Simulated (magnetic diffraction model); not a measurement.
**RbCeCuTe4 below its ordering temperature**

Space group P4/nmm (no. 129, origin choice 1), a = 4.6090 Å, c = 21.3800 Å.

```csv
site,atom,x,y,z
2c,Ce,0,1/2,0.5969
2c,Te,1/2,0,0.0727
4f,Te,1/2,1/2,0.2833
2c,Te,0,1/2,0.4440
2c,Rb,1/2,0,0.8563
2a,Cu,1/2,1/2,0
```

The compound is invented for this exercise: a known structure type with other elements, its cell scaled to their sizes and not relaxed.

Only Ce is taken to order (form factors of Ce3+); orders and moment sizes are assumed, and not adapted to the symmetry. Radiation: neutrons of λ = 2.52 Å, 2° to 60°; isotropic B of 0.4 Å² (Ce), 0.51 Å² (Te), 0.61 Å² (Rb) and 0.65 Å² (Cu). The intensities are simulated: I ∝ L Σ (|F_N|² + |F_M⊥|²) for unpolarised neutrons, with F_M = 2.695 fm/μB × Σ f(s) S exp(2πi Q·r) exp(−B s²) at Q = H ± k (one set where k and −k are equivalent), only the part normal to Q counting and L = 1/(sin²θ cos θ). For a modulated order the moment at position r is S exp(−2πi k·r) + c.c., with S = m/2 for a sine wave of amplitude m and S = m(u + iv)/2 for moments turning in a plane, u and v being orthogonal unit vectors in it; the phase factor of the sum at Q = H + k is then exp(2πi H·r). Form factors are spin-only for 3d ions and dipole or tabulated for f ions, scattering lengths are Sears's of 1992, and absorption is left out. A label names one of the reflections at its angle. The strongest nuclear line in the range is 100, and lines under 0.2 are left out.

Above the ordering temperature:

| 2θ (°) | index | I |
| --- | --- | --- |
| 6.76 | (0 0 1) | 60.8 |
| 13.54 | (0 0 2) | 13.2 |
| 20.37 | (0 0 3) | 13.1 |
| 27.27 | (0 0 4) | 3.1 |
| 32.48 | (1 0 1) | 1.8 |
| 34.27 | (0 0 5) | 0.2 |
| 34.64 | (1 0 2) | 3.1 |
| 38.00 | (1 0 3) | 1.5 |
| 41.42 | (0 0 6) | 0.9 |
| 42.32 | (1 0 4) | 29.3 |
| 45.49 | (1 1 0) | 1.8 |
| 46.04 | (1 1 1) | 5.1 |
| 47.40 | (1 0 5) | 6.8 |
| 47.68 | (1 1 2) | 21.7 |
| 48.73 | (0 0 7) | 32.3 |
| 50.32 | (1 1 3) | 76.1 |
| 53.10 | (1 0 6) | 34.1 |
| 53.85 | (1 1 4) | 100.0 |
| 58.17 | (1 1 5) | 1.3 |
| 59.33 | (1 0 7) | 9.4 |

Below it (cell unchanged):

| 2θ (°) | I |
| --- | --- |
| 4.50 | 9.1 |
| 6.76 | 60.8 |
| 9.01 | 2.3 |
| 11.27 | 3.9 |
| 13.54 | 13.2 |
| 15.81 | 2.0 |
| 18.08 | 1.6 |
| 20.37 | 13.1 |
| 22.66 | 1.0 |
| 24.96 | 0.4 |
| 27.27 | 3.1 |
| 29.59 | 0.3 |
| 31.82 | 1.1 |
| 32.07 | 0.7 |
| 32.48 | 1.8 |
| 33.05 | 0.7 |
| 34.27 | 0.2 |
| 34.64 | 3.1 |
| 38.00 | 1.5 |
| 40.79 | 0.5 |
| 41.42 | 0.9 |
| 42.32 | 29.3 |
| 43.94 | 0.5 |
| 45.49 | 1.8 |
| 45.63 | 0.8 |
| 46.04 | 5.1 |
| 47.02 | 0.4 |
| 47.40 | 6.8 |
| 47.68 | 21.7 |
| 48.45 | 0.4 |
| 48.73 | 32.3 |
| 49.24 | 0.7 |
| 49.33 | 0.5 |
| 50.32 | 76.1 |
| 51.14 | 0.5 |
| 51.40 | 0.4 |
(The table stops after 36 lines; 5 more lie at higher angle.)

**Question.** Find the propagation vector, then choose among these models:
A. a sine wave with moments along [100] (amplitudes given), 1.3 μB on Ce; signs + at (0, 1/2, 0.5969), − at (1/2, 0, 0.4031)
B. a sine wave with moments along [001] (amplitudes given), 1.3 μB on Ce; signs + at (0, 1/2, 0.5969), − at (1/2, 0, 0.4031)
C. moments turning in the plane of [100] and [010], 1.3 μB on Ce; signs + at (0, 1/2, 0.5969), − at (1/2, 0, 0.4031)
D. a sine wave with moments along [010] (amplitudes given), 1.3 μB on Ce; signs + at (0, 1/2, 0.5969), − at (1/2, 0, 0.4031)

The new lines index as (0 0 2/3) at 4.50°, (0 0 4/3) at 9.01°, (0 0 5/3) at 11.27° and (0 0 7/3) at 15.81°, that is as H ± k with k = (0 0 1/3). Satellites come in pairs about each point of the reciprocal lattice.

Magnetic intensity, observed (below minus above) and for each model:

| 2θ (°) | index | observed | A | B | C | D |
| --- | --- | --- | --- | --- | --- | --- |
| 4.50 | (0 0 2/3) | 9.1 | 4.5 | <0.2 | 9.1 | 4.5 |
| 9.01 | (0 0 4/3) | 2.3 | 1.1 | <0.2 | 2.3 | 1.1 |
| 11.27 | (0 0 5/3) | 3.9 | 1.9 | <0.2 | 3.9 | 1.9 |
| 15.81 | (0 0 7/3) | 2.0 | 1.0 | <0.2 | 2.0 | 1.0 |
| 18.08 | (0 0 8/3) | 1.6 | 0.8 | <0.2 | 1.6 | 0.8 |
| 22.66 | (0 0 10/3) | 1.0 | 0.5 | <0.2 | 1.0 | 0.5 |
| 31.82 | (1 0 1/3) | 1.1 | 0.5 | 1.1 | 1.1 | 0.5 |
| 49.24 | (1 0 16/3) | 0.7 | 0.3 | <0.2 | 0.7 | 0.3 |

Model C matches.

The structure used: k = (0 0 1/3), moments turning in the plane of [100] and [010], 1.3 μB on Ce; signs + at (0, 1/2, 0.5969), − at (1/2, 0, 0.4031).

[Logs are printed without paths, hosts, clocks, repeated set-up lines and the standing remarks that a program may print on its own settings, such as how far it seeks lower states.]
